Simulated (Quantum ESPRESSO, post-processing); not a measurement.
# puckered GeSe, 1 layer, stepped through biaxial strain, part 2 of 2

Wanted: a table for puckered GeSe, 1 layer against biaxial strain, and what can be fitted to it.

Quantum ESPRESSO 7.5; plane-wave DFT, PBE, GBRV ultrasoft pseudopotentials.

So far. Step 6 (Bands along a path, -4 %): Along this path the valence top lies near X and the conduction bottom near Y. Step 7 (Relaxing the ions, -3 %): The relaxation lowers the energy by 6 meV an atom.

**9. Relaxing the ions, 3 % (continued)**

Relaxation path:

```tsv
step	energy less that of the first step (eV)	largest force (eV/Å)
1	0.0000	0.2547
2	-0.0048	0.2242
3	-0.0092	0.1914
4	-0.0146	0.1429
5	-0.0195	0.0800
6	-0.0210	0.0783
7	-0.0213	0.0701
8	-0.0215	0.0598
9	-0.0218	0.0451
10	-0.0221	0.0260
11	-0.0223	0.0417
12	-0.0224	0.0423
13	-0.0225	0.0388
14	-0.0227	0.0295
15	-0.0229	0.0114
16	-0.0229	0.0026
```

The atoms that moved most (Å):

```tsv
atom	dx	dy	dz	length
Se2	-0.043	0.000	0.039	0.058
Se3	-0.043	0.000	-0.039	0.058
Ge4	0.043	0.000	0.014	0.045
Ge1	0.043	0.000	-0.014	0.045
```

The relaxation lowers the energy by 6 meV an atom.

This step gave:

* free energy: -7000.9734 eV
* Fermi energy: -0.8447 eV

**10. Ground state, 3 %**

Input file m7.scf.in:

```
&control
  prefix = 'm7.scf'
  outdir = './out'
  pseudo_dir = './pseudo'
  calculation = 'scf'
  tprnfor = .true.
/
&system
  ibrav = 0
  nat = 4
  ntyp = 2
  ecutwfc = 40
  ecutrho = 200
  occupations = 'smearing'
  smearing = 'fd'
  degauss = 0.002
  nbnd = 24
/
&electrons
  conv_thr = 1e-09
  mixing_beta = 0.4
  electron_maxstep = 120
  mixing_mode = 'plain'
/
ATOMIC_SPECIES
  Ge  72.6300  ge_pbe_v1.4.uspp.F.UPF
  Se  78.9710  se_pbe_v1.uspp.F.UPF
CELL_PARAMETERS angstrom
  4.41539268133000 0.00000000000000 0.00000000000000
  0.00000000000000 4.09048395435000 0.00000000000000
  0.00000000000000 0.00000000000000 17.59600000000000
ATOMIC_POSITIONS crystal
  Ge  0.053538637900 0.000000000000 0.430265808700
  Se  0.446461362100 0.500000000000 0.428427788700
  Se  0.946461362100 0.000000000000 0.571572211300
  Ge  0.553538637900 0.500000000000 0.569734191300
K_POINTS automatic
  8 8 1 0 0 0
```

Command:

```
> OMP_NUM_THREADS=1 mpirun -n 4 pw.x -nk 4 -in m7.scf.in > m7.scf.out
```

The job ended after 37 s (4 MPI ranks of Arm Neoverse V1, shared host; peak memory 0.6 GiB).

Read from the output:

```
free energy                          : -7000.9612 eV
Fermi energy                         : -0.8442 eV
valence top, on the run's zero       : -1.496 eV
conduction bottom, on the run's zero : -0.1376 eV
gap by band count                    : 1.359 eV
```

**11. Relaxation with pw.x, 4 %**

Input file m8.relax.in:

```
&control
  prefix = 'm8.relax'
  outdir = './out'
  pseudo_dir = './pseudo'
  nstep = 40
  forc_conv_thr = 0.0003
  calculation = 'relax'
  tstress = .true.
/
&system
  ibrav = 0
  nat = 4
  ntyp = 2
  ecutwfc = 50
  ecutrho = 250
  occupations = 'smearing'
  smearing = 'fd'
  degauss = 0.002
/
&electrons
  conv_thr = 1e-09
  mixing_beta = 0.4
  electron_maxstep = 120
  mixing_mode = 'plain'
/
&ions
/
ATOMIC_SPECIES
  Ge  72.6300  ge_pbe_v1.4.uspp.F.UPF
  Se  78.9710  se_pbe_v1.uspp.F.UPF
CELL_PARAMETERS angstrom
  4.45826057144000 0.00000000000000 0.00000000000000
  0.00000000000000 4.13019739080000 0.00000000000000
  0.00000000000000 0.00000000000000 17.59600000000000
ATOMIC_POSITIONS crystal
  Ge  0.043850895600 0.000000000000 0.431073223400
  Se  0.456149104400 0.500000000000 0.426184192800
  Se  0.956149104400 0.000000000000 0.573815807200
  Ge  0.543850895600 0.500000000000 0.568926776600
K_POINTS automatic
  8 8 1 0 0 0
```

Command:

```
> OMP_NUM_THREADS=1 mpirun -n 4 pw.x -nk 4 -in m8.relax.in > m8.relax.out
```

Elapsed: 11 min, on 4 MPI ranks; peak memory 1 GiB; 45 min of CPU time.

Relaxation path:

```tsv
step	energy less that of the first step (eV)	largest force (eV/Å)
1	0.0000	0.3287
2	-0.0080	0.2909
3	-0.0156	0.2506
4	-0.0247	0.1911
5	-0.0335	0.1120
6	-0.0367	0.1083
7	-0.0372	0.0955
8	-0.0376	0.0815
9	-0.0381	0.0622
10	-0.0386	0.0355
11	-0.0390	0.0539
12	-0.0392	0.0557
13	-0.0394	0.0520
14	-0.0397	0.0411
15	-0.0400	0.0186
16	-0.0400	0.0042
```

The atoms that moved most (Å):

```tsv
atom	dx	dy	dz	length
Se2	-0.058	0.000	0.052	0.078
Se3	-0.058	0.000	-0.052	0.078
Ge4	0.058	0.000	0.018	0.060
Ge1	0.058	0.000	-0.018	0.060
```

Final coordinates:

```xyz
4
Lattice="4.4583 0.0000 0.0000 0.0000 4.1302 0.0000 0.0000 0.0000 17.5960" Properties=species:S:1:pos:R:3
Ge    0.2530    0.0000    7.5676
Se    1.9761    2.0651    7.5511
Se    4.2052    0.0000   10.0449
Ge    2.4822    2.0651   10.0284
```

The relaxation lowers the energy by 10 meV an atom.

Read from the output:

| Item | Value |
| --- | --- |
| free energy | -7000.9436 eV |
| Fermi energy | -1.071 eV |

**12. Ground state, 4 %**

Input file m8.scf.in:

```
&control
  prefix = 'm8.scf'
  outdir = './out'
  pseudo_dir = './pseudo'
  calculation = 'scf'
  tprnfor = .true.
/
&system
  ibrav = 0
  nat = 4
  ntyp = 2
  ecutwfc = 40
  ecutrho = 200
  occupations = 'smearing'
  smearing = 'fd'
  degauss = 0.002
  nbnd = 24
/
&electrons
  conv_thr = 1e-09
  mixing_beta = 0.4
  electron_maxstep = 120
  mixing_mode = 'plain'
/
ATOMIC_SPECIES
  Ge  72.6300  ge_pbe_v1.4.uspp.F.UPF
  Se  78.9710  se_pbe_v1.uspp.F.UPF
CELL_PARAMETERS angstrom
  4.45826057144000 0.00000000000000 0.00000000000000
  0.00000000000000 4.13019739080000 0.00000000000000
  0.00000000000000 0.00000000000000 17.59600000000000
ATOMIC_POSITIONS crystal
  Ge  0.056758708000 0.000000000000 0.430077265700
  Se  0.443241292000 0.500000000000 0.429135260400
  Se  0.943241292000 0.000000000000 0.570864739600
  Ge  0.556758708000 0.500000000000 0.569922734300
K_POINTS automatic
  8 8 1 0 0 0
```

Command:

```
> OMP_NUM_THREADS=1 mpirun -n 4 pw.x -nk 4 -in m8.scf.in > m8.scf.out
```

The job ended after 39 s (4 MPI ranks; peak memory 0.62 GiB).

Numbers from this step:

* free energy: -7000.9314 eV
* valence top, on the run's zero: -1.671 eV
* conduction bottom, on the run's zero: -0.2609 eV
* gap by band count: 1.410 eV

**13. The series side by side**

The series in one table, energies over the lowest:

```tsv
biaxial strain	energy (eV)	gap along the path (eV)	upper vacuum level over the valence top of the mesh (eV)	lower vacuum level over that top (eV)
-4 %	0.1060	0.4361	3.974	3.974
-3 %	0.0574	0.6385	4.13	4.13
-2 %	0.0248	0.8308	4.28	4.28
-1 %	0.0062	1.019	4.426	4.426
0 %	0.0000	1.191	4.565	4.565
1 %	0.0048	1.251	4.698	4.698
2 %	0.0191	1.309	4.827	4.827
3 %	0.0417	1.359	4.948	4.948
4 %	0.0715	1.41	5.063	5.063
```

**14. The arithmetic**

A parabola through the energies within ±2 % has E = 54.83 eV × ε² -0.127 eV × ε; for the curvature, over A = 17.024 Å² this is 54.83 × 1/17.024 × 16.02 = 52 N/m.

**15. What came out**

```
(C11 + C22)/2 + C12                                                     : 52 N/m
gap along the path, at -4 % and at 4 %                                  : 0.44, 1.41 eV
upper vacuum level over the valence top of the mesh, at -4 % and at 4 % : 3.97, 5.06 eV
lower vacuum level over that top, at -4 % and at 4 %                    : 3.97, 5.06 eV
```

The series holds 9 members; (C11 + C22)/2 + C12: 52 N/m (PBE, GBRV ultrasoft). The energy is lowest near zero strain. From -4 % to 4 % the gap along the path rises from 0.44 to 1.41 eV. From -4 % to 4 % the upper vacuum level over the valence top of the mesh rises from 3.97 to 5.06 eV. From -4 % to 4 % the lower vacuum level over that top rises from 3.97 to 5.06 eV. Semilocal gaps are too small; the 1×1 cell can't ripple over many cells under compression as a free sheet would. No spin-orbit coupling.

[Logs are printed without paths, hosts, clocks, repeated set-up lines and the standing remarks that a program may print on its own settings, such as how far it seeks lower states.]

[Hosts, paths, dates, database ids (printed as entryN), source tags and the programs' standing remarks are cut or masked in the printed files.]

[Maps of the electrostatic potential energy from the unnamed code leave out the sawtooth potential of an applied field or a dipole correction, so their vacuum need not be flat; planar profiles and work functions include it.]
